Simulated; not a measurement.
# (SiC)2(GaN)1 [001] superlattice, started as zinc blende: from the cell to its phonons

Task: relax (SiC)2(GaN)1 [001] superlattice, started as zinc blende, then find its harmonic phonons.

Calculated with an electronic-structure code; DFT PBE, scalar-relativistic, plane waves, PAW.

This is a report of a sequence of runs, with most program output left out.

The structure was built from a prototype and need not be the compound's stable phase.

### Step 1. Starting point

Symmetry: Imm2, No. 44, orthorhombic system. The conventional cell has a = 3.116 Å, b = 3.116 Å, c = 13.220 Å, α = 90.00°, β = 90.00°, γ = 90.00°. Nearest to C lie 4 Si at 1.91 Å. Nearest to C lie 2 Ga at 1.91 Å and 2 Si at 1.91 Å. Nearest to Ga lie 2 N at 1.91 Å and 2 C at 1.91 Å. Nearest to N lie 2 Ga at 1.91 Å and 2 Si at 1.91 Å. Nearest to Si lie 2 C at 1.91 Å and 2 N at 1.91 Å. Nearest to Si lie 4 C at 1.91 Å. Farther neighbours and most contacts between anions are not listed.

### Step 2. Coarse relaxation

The start is far from rest, so a relaxation with loose tolerances brings it close first.

File input.yaml:

```yaml
crystal:
  lattice:
    - [2.20333, 2.20333, 0.0]
    - [-2.20333, 2.20333, 0.0]
    - [2.20333, 0.0, 6.61]
  atoms:
    - { symbol: C, position: [0.416667, 0.083333, 0.166667] }
    - { symbol: C, position: [0.75, 0.75, 0.5] }
    - { symbol: Ga, position: [0.666667, 0.333333, 0.666667] }
    - { symbol: "N", position: [0.083333, 0.416667, 0.833333] }
    - { symbol: Si, position: [0.0, 0.0, 0.0] }
    - { symbol: Si, position: [0.333333, 0.666667, 0.333333] }
kpoints:
  mp_grid: { grid: [6, 6, 6] }
hamiltonian:
  xc: pbe
scf:
  occupations: { method: gaussian, width: 0.1 }
output:
  forces: true
  stress: true
  eigenvalues: true
relax:
  adjacent_minimum: "off"
  f_tol: 0.05
  max_steps: 80
  cell: { stress_tol: 0.5 }
```

On the command line:

```sh
> dft run input.yaml --threads 8 --pin off --max-ram 14336MiB --backend cpu --events-out ev --progress --plain --runs-dir out
```

Run time: 3 s. Hardware: 8 threads of AMD EPYC 9R45, shared host; peak memory 0.51 GiB; 20 s of CPU time.

The steps of the relaxation:

| step | energy less that of the first step (eV) | largest force component (eV/Å) | pressure (GPa) | volume (Å³) |
| --- | --- | --- | --- | --- |
| 1 | 0.0000 | 3.8000 | 3.72 | 64.18 |
| 2 | -0.3664 | 1.8441 | 0.56 | 64.81 |
| 3 | -0.4724 | 0.2007 | 0.42 | 64.89 |
| 4 | -0.4758 | 0.0779 | 0.07 | 65.00 |
| 5 | -0.4759 | 0.0759 | 0.00 | 65.02 |
| 6 | -0.4762 | 0.0128 | 0.00 | 65.03 |
| 7* | -0.4781 | 0.0127 | 0.04 | 65.03 |

Relaxation steps marked * repeat the geometry before them on a plane-wave basis chosen anew for their cell, so energy and pressure can jump there.

The run keeps the 4 symmetry operations that it works with, so distortions that break them were not tested.

| conventional cell, symmetrised | before | after | change |
| --- | --- | --- | --- |
| a (Å) | 3.116 | 3.127 | +0.3 % |
| b (Å) | 3.116 | 3.128 | +0.4 % |
| c (Å) | 13.220 | 13.298 | +0.6 % |
| volume (Å³/atom) | 10.70 | 10.84 | +1.3 % |

The atoms that moved most (Å, as changes of fractional coordinates times the final cell):

| atom | dx | dy | dz | length |
| --- | --- | --- | --- | --- |
| N4 | 0.000 | 0.000 | 0.167 | 0.167 |
| C2 | 0.000 | 0.000 | -0.102 | 0.102 |
| C1 | 0.000 | 0.000 | -0.045 | 0.045 |
| Ga3 | 0.000 | 0.000 | -0.041 | 0.041 |
| Si5 | 0.000 | 0.000 | 0.039 | 0.039 |
| Si6 | 0.000 | 0.000 | -0.018 | 0.018 |

The relaxed structure:

```cif
data_structure
_symmetry_space_group_name_H-M 'P 1'
_symmetry_Int_Tables_number 1
_cell_length_a 3.1267
_cell_length_b 3.1278
_cell_length_c 7.0071
_cell_angle_alpha 102.896
_cell_angle_beta 77.108
_cell_angle_gamma 90.000
_cell_volume 65.03
loop_
_atom_site_label
_atom_site_type_symbol
_atom_site_fract_x
_atom_site_fract_y
_atom_site_fract_z
_atom_site_occupancy
C1 C 0.42004 0.07996 0.15992 1
C2 C 0.75767 0.74233 0.48466 1
Ga3 Ga 0.66972 0.33028 0.66055 1
N4 N 0.07080 0.42920 0.85841 1
Si5 Si 0.99708 0.00292 0.00583 1
Si6 Si 0.33469 0.66531 0.33063 1
```

A gap read on the k-mesh alone can miss the band edges.

This step gave:

```
pressure           : 0.03813 GPa
gap on the k-mesh  : 1.036 eV
volume per atom    : 10.84 Å³
direct gap on mesh : 1.512 eV
```

In this step the volume went from 10.70 to 10.84 Å³/atom.

### Step 3. Bringing the structure to rest

The cell and atoms are relaxed, since residual forces and stress would shift the frequencies.

File input.yaml:

```yaml
crystal:
  lattice:
    - [2.2108973466, 2.2108973466, 0.0]
    - [-2.2116759984, 2.2116759984, 0.0]
    - [2.2112866725, -0.0003893259, 6.6490863186]
  atoms:
    - { symbol: C, position: [0.4200424171, 0.0799575829, 0.1599151658] }
    - { symbol: C, position: [0.7576681038, 0.7423318962, 0.4846637923] }
    - { symbol: Ga, position: [0.6697231949, 0.3302768051, 0.6605536102] }
    - { symbol: "N", position: [0.0707952301, 0.4292047699, 0.8584095397] }
    - { symbol: Si, position: [-0.0029158683, 0.0029158683, 0.0058317366] }
    - { symbol: Si, position: [0.3346869223, 0.6653130777, 0.3306261554] }
kpoints:
  mp_grid: { grid: [8, 8, 8] }
hamiltonian:
  xc: pbe
scf:
  occupations: { method: gaussian, width: 0.02 }
output:
  forces: true
  stress: true
  eigenvalues: true
  write_density: true
  write_potential: true
  elf: true
  volumetric_format: npy
relax:
  adjacent_minimum: "off"
  f_tol: 0.005
  max_steps: 80
  cell: { stress_tol: 0.05 }
```

Wall time 3.1 s (8 threads); peak memory 0.57 GiB.

Little changed from the start: no atom moved by 0.005 Å and no cell edge by 0.1 %.

Numbers from this step:

```yaml
pressure: 0.005130 GPa
gap_on_the_k_mesh: 1.033 eV
direct_gap_on_mesh: 1.510 eV
```

Valence density in the ac plane of the conventional cell at fractional y = 0.000, with atoms of C and Ga and N and Si within 0.2 Å of it. It is the smooth field of the valence electrons, not physical close to the nuclei.

Ten steps, logarithmic in the rise over the least value, from '_' (0 e/Å³) to '@' (26 e/Å³), each cell a mean:
```
====--::..__________..::--==
++++==--::..______..::--++++
====--::::::::--::::::--====
......::--**@@@@%%++--::....
______..--**%%@@%%++::..____
________..::::::::....______
____________________________
____________________________
::::::..____________....::::
====--::::....__....::----==
====----::::......::----====
::::::::::..______..::::::::
____........______........__
____________......__________
____________________________
____________________________
::::....____________....::::
====--::....____....::::--==
====----::::......::::--====
::::::::::..____....::::::::
__..........______..........
________............________
____________________________
......__________________....
```
Columns run along a (3.1 Å), rows up along c (13.3 Å), edges of the conventional cell, whose origin can differ from the input's. Atoms in or near the plane, at fractional coordinates: C at (0.00, 0.58), C at (0.00, 0.24), Ga at (0.50, 0.83), N at (0.00, 0.93), Si at (0.50, 0.50), Si at (0.50, 0.17).

Electrostatic potential energy in the ac plane of the conventional cell at fractional y = 0.000, with atoms of C and Ga and N and Si within 0.2 Å of it. With pseudopotentials it is smooth inside the atoms' cores, unlike the true potential.

Ten even steps from '0' (-54 eV) to '9' (13 eV), each cell a mean:
```
56899999999975
00479999999720
45788777778865
99876666666899
99876666666899
99998877788999
99999999999999
99999999999999
88999999999998
01589999999731
12577655578742
88874100025788
99875311246899
99998877788999
99999999999999
99999999999999
88999999999998
12589999999742
12578765678741
88875200135888
99975211136899
99998877788999
99999999999999
99999999999999
```
Columns run along a (3.1 Å; values clipped at the 3rd and 97th percentile), rows up along c (13.3 Å), edges of the conventional cell, whose origin can differ from the input's. Atoms in or near the plane, at fractional coordinates: C at (0.00, 0.58), C at (0.00, 0.24), Ga at (0.50, 0.83), N at (0.00, 0.93), Si at (0.50, 0.50), Si at (0.50, 0.17).

ELF in the ac plane of the conventional cell at fractional y = 0.000, with atoms of C and Ga and N and Si within 0.2 Å of it. It is the smooth field of the valence electrons, not physical close to the nuclei.

Ten even steps from '0' (0.02) to '9' (0.89), each cell a mean:
```
78764100024688
24887311257874
88874211135788
54321000011245
01122100012211
00112222222100
00000111110000
33210000000123
87642100013577
34777532367764
46899853699975
88997433358998
34442111123444
00011222221100
00000000000000
43210000001234
77653100024577
34676432357764
35899853689974
78998532368998
34443112123444
00112344332100
00000111110000
44210000000134
```
Columns run along a (3.1 Å), rows up along c (13.3 Å), edges of the conventional cell, whose origin can differ from the input's. Atoms in or near the plane, at fractional coordinates: C at (0.00, 0.58), C at (0.00, 0.24), Ga at (0.50, 0.83), N at (0.00, 0.93), Si at (0.50, 0.50), Si at (0.50, 0.17).

In this step the volume went from 10.84 to 10.84 Å³/atom.

### Step 4. Relaxing to small forces for the phonons

Phonons need a cell at rest on their own settings, so the relaxation is repeated with tight tolerances on forces and stress on the k mesh and occupations of the first response run.

File input.yaml:

```yaml
crystal:
  lattice:
    - [2.2106462736, 2.2106462736, 0.0]
    - [-2.211299445, 2.211299445, 0.0]
    - [2.2109728593, -0.0003265857, 6.6521996763]
  atoms:
    - { symbol: C, position: [0.4200203842, 0.0799796158, 0.1599592315] }
    - { symbol: C, position: [0.7576856584, 0.7423143416, 0.4846286832] }
    - { symbol: Ga, position: [0.6697012792, 0.3302987208, 0.6605974415] }
    - { symbol: "N", position: [0.0708071544, 0.4291928456, 0.8583856912] }
    - { symbol: Si, position: [-0.0029147034, 0.0029147034, 0.0058294068] }
    - { symbol: Si, position: [0.3347002272, 0.6652997728, 0.3305995456] }
kpoints:
  mp_grid: { grid: [8, 8, 8] }
hamiltonian:
  xc: pbe
scf:
  occupations: { method: fixed }
output:
  forces: true
  stress: true
  eigenvalues: true
relax:
  adjacent_minimum: "off"
  f_tol: 0.001
  max_steps: 60
  cell: { stress_tol: 0.01 }
```

Wall time 3.6 s (8 threads); peak memory 0.57 GiB; 26 s of CPU time.

Little changed from the start: no atom moved by 0.005 Å and no cell edge by 0.1 %.

Numbers from this step:

```yaml
pressure: -3.65e-4 GPa
```

The largest force component left is 0.24 meV/Å and the pressure is 0.000 GPa, within the tolerances set. The cell now holds 10.84 Å³/atom.

### Step 5. Zone-centre response

The zone centre is the only wavevector solved here; it holds the modes that light can see, as far as symmetry allows. The response to a homogeneous field gives the Born charges and the dielectric tensor, and its change with displacement the Raman tensors.

File input.yaml:

```yaml
crystal:
  lattice:
    - [2.2107151552, 2.2107151552, 0.0]
    - [-2.2113376612, 2.2113376612, 0.0]
    - [2.2110264082, -0.000311253, 6.6520506279]
  atoms:
    - { symbol: C, position: [0.4200168915, 0.0799831085, 0.1599662169] }
    - { symbol: C, position: [0.7576885774, 0.7423114226, 0.4846228451] }
    - { symbol: Ga, position: [0.6697015519, 0.3302984481, 0.6605968961] }
    - { symbol: "N", position: [0.0708100398, 0.4291899602, 0.8583799203] }
    - { symbol: Si, position: [-0.0029160828, 0.0029160828, 0.0058321656] }
    - { symbol: Si, position: [0.3346990222, 0.6653009778, 0.3306019557] }
kpoints:
  mp_grid: { grid: [8, 8, 8] }
hamiltonian:
  xc: pbe
scf:
  occupations: { method: fixed }
output:
  eigenvalues: true
phonons:
  method: dfpt
  dielectric: true
  rigid_motions: translations
  raman: true
```

It took 4.3 min on 8 threads; peak memory 6.4 GiB; 32 min of CPU time.

Numbers from this step:

- sum-rule residual before enforcement: 2.32e-4 eV/Å²
- miss of the charge sum rule: 0.006550 e
- estimated error of the dielectric tensor: 0.04316
- estimated error of the Born charges: 0.02358 e
- point group: mm2
- highest optical mode at the zone centre (no LO-TO term): 826.5 cm⁻¹
- lowest optical zone-centre mode: 196.9 cm⁻¹
- mean high-frequency dielectric constant: 6.742
- largest Born charge (third of the trace): 3.139 e
- mean static dielectric constant: 11.21
- top of the zone-centre spectrum with the field: 917.0 cm⁻¹

Without the LO-TO term. Patterns of degenerate modes are one choice out of their space. Modes at Γ, with each element's share of the kinetic energy:

| mode | frequency (cm⁻¹) | symmetry | C % | Ga % | N % | Si % |
| --- | --- | --- | --- | --- | --- | --- |
| 1 | 0.0 | acoustic | 15 | 43 | 9 | 34 |
| 2 | 0.0 | acoustic | 15 | 43 | 9 | 34 |
| 3 | 0.0 | acoustic | 15 | 43 | 9 | 34 |
| 4 | 196.9 | B1 | 13 | 54 | 0 | 33 |
| 5 | 216.4 | B2 | 8 | 46 | 8 | 38 |
| 6 | 302.3 | B1 | 20 | 1 | 4 | 75 |
| 7 | 311.7 | B2 | 7 | 3 | 8 | 81 |
| 8 | 342.0 | A1 | 13 | 53 | 3 | 31 |
| 9 | 467.2 | A1 | 10 | 1 | 21 | 68 |
| 10 | 505.6 | B1 | 3 | 3 | 87 | 7 |
| 11 | 621.0 | B2 | 3 | 0 | 69 | 28 |
| 12 | 647.5 | A1 | 21 | 2 | 52 | 25 |
| 13 | 694.7 | B2 | 87 | 4 | 3 | 6 |
| 14 | 705.9 | B2 | 80 | 5 | 2 | 12 |
| 15 | 785.4 | B1 | 74 | 0 | 0 | 25 |
| 16 | 813.5 | A1 | 60 | 0 | 13 | 27 |
| 17 | 818.6 | B1 | 75 | 0 | 0 | 25 |
| 18 | 826.5 | A1 | 81 | 1 | 2 | 16 |

Displacements in mode 4 (196.9 cm⁻¹), the largest set to 1:
```
C1  -0.83 -0.83  0.00
C2  -0.81 -0.81  0.00
Ga3  1.00  1.00  0.00
N4  -0.07 -0.07  0.00
Si5 -0.79 -0.79  0.00
Si6 -0.95 -0.95  0.00
```

Displacements in mode 11 (621.0 cm⁻¹), the largest set to 1:
```
C1   0.21 -0.21  0.00
C2   0.00  0.00  0.00
Ga3 -0.03  0.03  0.00
N4   1.00 -1.00  0.00
Si5 -0.44  0.44  0.00
Si6 -0.08  0.08  0.00
```

High-frequency dielectric tensor, which the program warns is not settled by the k meshes in reach. Tensor:

|  | x | y | z |
| --- | --- | --- | --- |
| x | 6.684 | -0.028 | 0 |
| y | -0.028 | 6.684 | 0 |
| z | 0 | 0 | 6.856 |

Static dielectric tensor, which the program warns is not settled by the k meshes in reach. Tensor:

|  | x | y | z |
| --- | --- | --- | --- |
| x | 11.18 | -0.003 | 0 |
| y | -0.003 | 11.18 | 0 |
| z | 0 | 0 | 11.28 |

Optical modes at the zone centre, without and with the macroscopic field of the longitudinal modes; each column is sorted by frequency, so a row need not hold one and the same mode. Modes with and without the field, by row:

| rank among optical modes | no field (cm⁻¹) | q along (1, 0, 0) (cm⁻¹) | q along (0, 0, 1) (cm⁻¹) |
| --- | --- | --- | --- |
| 1 | 196.9 | 199.6 | 196.9 |
| 2 | 216.4 | 216.4 | 216.4 |
| 3 | 302.3 | 302.3 | 302.3 |
| 4 | 311.7 | 311.7 | 311.7 |
| 5 | 342 | 342 | 349 |
| 6 | 467.2 | 467.2 | 468.5 |
| 7 | 505.6 | 520 | 505.6 |
| 8 | 621 | 647.5 | 621 |
| 9 | 647.5 | 650.8 | 694.7 |
| 10 | 694.7 | 694.7 | 705.9 |
| 11 | 705.9 | 737.7 | 736.8 |
| 12 | 785.4 | 793.9 | 785.4 |
| 13 | 813.5 | 813.5 | 818.6 |
| 14 | 818.6 | 826.5 | 823.9 |
| 15 | 826.5 | 917 | 899.2 |

Born charge (rows field, columns displacement) (e), principal values of the symmetric part by kind of site:

| atom | atoms with these values | low | middle | high | mean |
| --- | --- | --- | --- | --- | --- |
| C1 | 1 | -2.78 | -2.66 | -2.60 | -2.68 |
| C2 | 1 | -2.80 | -2.57 | -2.49 | -2.62 |
| Ga3 | 1 | 2.32 | 2.35 | 2.83 | 2.50 |
| N4 | 1 | -3.21 | -3.06 | -2.63 | -2.96 |
| Si5 | 1 | 3.04 | 3.05 | 3.32 | 3.14 |
| Si6 | 1 | 2.42 | 2.65 | 2.81 | 2.63 |

In full for N4:

```
-2.84  0.21  0.00
 0.21 -2.84  0.00
 0.00  0.00 -3.21
```

Transverse modes. Infrared lines, with heights relative to the strongest:

| position (cm⁻¹) | label | relative intensity |
| --- | --- | --- |
| 197 | B1 | 1.9 |
| 216 | B2 | 0.0 |
| 302 | B1 | 0.1 |
| 312 | B2 | 0.0 |
| 342 | A1 | 4.5 |
| 467 | A1 | 1.2 |
| 506 | B1 | 34 |
| 621 | B2 | 82 |
| 648 | A1 | 100 |
| 695 | B2 | 0.1 |
| 706 | B2 | 65 |
| 785 | B1 | 28 |
| 814 | A1 | 30 |
| 819 | B1 | 80 |
| 826 | A1 | 7.1 |

Activity x (w_L - w)^4 (n + 1)/w, 532 nm, 300 K; the log calls the Raman tensors unconverged in the k mesh, so the heights are rough; the tensors are static ones, while 532 nm light lies above the computed direct gap, where resonance would change the heights; modes without the macroscopic field alone. Raman lines, with heights relative to the strongest:

| position (cm⁻¹) | label | relative intensity |
| --- | --- | --- |
| 197 | B1 | 2.8 |
| 216 | B2 | 3.1 |
| 302 | B1 | 6.8 |
| 312 | B2 | 7.0 |
| 342 | A1 | 100 |
| 467 | A1 | 25 |
| 506 | B1 | 1.0 |
| 621 | B2 | 36 |
| 648 | A1 | 3.0 |
| 695 | B2 | 3.3 |
| 706 | B2 | 15 |
| 785 | B1 | 0.3 |
| 814 | A1 | 12 |
| 819 | B1 | 13 |
| 826 | A1 | 83 |

Before it was imposed, the acoustic sum rule was missed by 2.3e-4 eV/Å² and the charge sum rule by 0.0066 e. Small misses are needed for a sound result but don't prove that mesh and cutoff are converged. The lowest optical mode is real, 197 cm⁻¹.

The log warns of the k mesh: “the force constants stand on the 8×8×8 k-mesh, whose period is 12.29 times the interband length at k = (0.0000, 0.0000, -0.5000), direct gap 1.514 eV, under 14: take them and everything formed from them as unconverged”.

### Step 6. Another isotope, element C, natural mass 12.011 amu

An isotope changes the mass and not the force constants, so no new electronic calculation is needed; the shifts show which modes move this element.

The same force constants with the mass of C changed from 12.011 to 13.003 u (phonopy, no LO-TO term). Both lists are sorted by frequency; levels can cross, so a row need not hold one and the same mode. Modes under 3 cm⁻¹ are left out. Isotope shifts, by row:

| q | rank | natural mass (cm⁻¹) | changed mass (cm⁻¹) |
| --- | --- | --- | --- |
| 0 0 0 | 4 | 196.9 | 195.9 |
| 0 0 0 | 5 | 216.4 | 215.7 |
| 0 0 0 | 6 | 302.3 | 299.7 |
| 0 0 0 | 7 | 311.7 | 310.8 |
| 0 0 0 | 8 | 342 | 340.1 |
| 0 0 0 | 9 | 467.2 | 465.2 |
| 0 0 0 | 10 | 505.6 | 505 |
| 0 0 0 | 11 | 621 | 620.2 |
| 0 0 0 | 12 | 647.5 | 641.7 |
| 0 0 0 | 13 | 694.7 | 671.1 |
| 0 0 0 | 14 | 705.9 | 684.3 |
| 0 0 0 | 15 | 785.4 | 762.8 |
| 0 0 0 | 16 | 813.5 | 793.6 |
| 0 0 0 | 17 | 818.6 | 795 |
| 0 0 0 | 18 | 826.5 | 802.3 |

A mode of this element alone would shift by -3.89 %. The highest zone-centre frequency without the field goes from 826.5 to 802.3 cm⁻¹ (-2.9 %). The product of the frequency ratios over all optical modes at Γ is 0.802; the product rule, (m/m′)^(3k/2) (M′/M)^(3/2) with k = 2 such atoms and M the mass of the cell, gives 0.802.

### Step 7. Isotope substitution, element Ga, natural mass 69.723 amu

The same for Ga, from 69.72 to 70.92 u.

A mode of this element alone would shift by -0.85 %. The highest zone-centre frequency without the field goes from 826.5 to 826.4 cm⁻¹ (-0.0 %). The product of the frequency ratios over all optical modes at Γ is 0.985; the product rule, (m/m′)^(3k/2) (M′/M)^(3/2) with k = 1 such atoms and M the mass of the cell, gives 0.985.

### Step 8. Isotope substitution, element N, natural mass 14.007 amu

The same for N, from 14.01 to 15.00 u.

A mode of this element alone would shift by -3.37 %. The highest zone-centre frequency without the field goes from 826.5 to 826.1 cm⁻¹ (-0.0 %). The product of the frequency ratios over all optical modes at Γ is 0.911; the product rule, (m/m′)^(3k/2) (M′/M)^(3/2) with k = 1 such atoms and M the mass of the cell, gives 0.911.

### Step 9. Another isotope, element Si, natural mass 28.085 amu

The same for Si, from 28.09 to 29.97 u.

A mode of this element alone would shift by -3.20 %. The highest zone-centre frequency without the field goes from 826.5 to 822.6 cm⁻¹ (-0.5 %). The product of the frequency ratios over all optical modes at Γ is 0.851; the product rule, (m/m′)^(3k/2) (M′/M)^(3/2) with k = 2 such atoms and M the mass of the cell, gives 0.851.

### Step 10. What came out

| Property | Result |
| --- | --- |
| space group after relaxation (within 0.01 Å) | Imm2 |
| volume per atom | 10.8 Å³ |
| gap on the k-mesh | 1.03 eV |
| highest optical mode at the zone centre (no LO-TO term) | 826 cm⁻¹ |
| top of the zone-centre spectrum with the field | 917 cm⁻¹ |
| lowest optical zone-centre mode | 197 cm⁻¹ |
| mean high-frequency dielectric constant | 6.74 |
| mean static dielectric constant | 11.2 |
| largest Born charge (third of the trace) | 3.14 e |
| imaginary modes at Γ (the only wavevector solved) | none |

In words: The structure is stable against zone-centre distortions, since no mode there is imaginary; other wavevectors were not solved, so zone-boundary instabilities are untested. Without the field, the optical modes at Γ span 197 to 826 cm⁻¹. No dispersion was computed. The highest mode in this list at Γ, 826.5 cm⁻¹, is mostly motion of C (81 % of the kinetic energy). With the macroscopic field of the longitudinal modes the top of the zone-centre spectrum lies at 917 cm⁻¹, against 826 cm⁻¹ without it. Lattice motion raises the mean dielectric constant from 6.742 to 11.21. The strongest infrared line is at 648 cm⁻¹. Averaged over orientations, the strongest Raman line at 532 nm and 300 K is at 342 cm⁻¹, among the modes without the field; their longitudinal partners can be Raman active too. The tensors are the static, non-resonant ones, while 532 nm light (2.33 eV) lies above the computed gap. With the field response the log warns that the k mesh is coarse for the force constants too, so the frequencies may not be converged. In this run the field response is not settled by the k meshes in reach, so its dielectric tensor, Born charges and longitudinal modes are rough. The program warns that the Raman tensors are not converged in the k mesh, so the intensities are rough. The starting cell was built on a prototype and not taken from a measurement, so the phase need not exist. These are harmonic frequencies at zero temperature: anharmonic shifts, linewidths and thermal expansion are left out.

[Logs are printed without paths, hosts, clocks, repeated set-up lines and the standing remarks that a program may print on its own settings, such as how far it seeks lower states.]

[Hosts, paths, dates, database ids (printed as entryN), source tags and the programs' standing remarks are cut or masked in the printed files.]
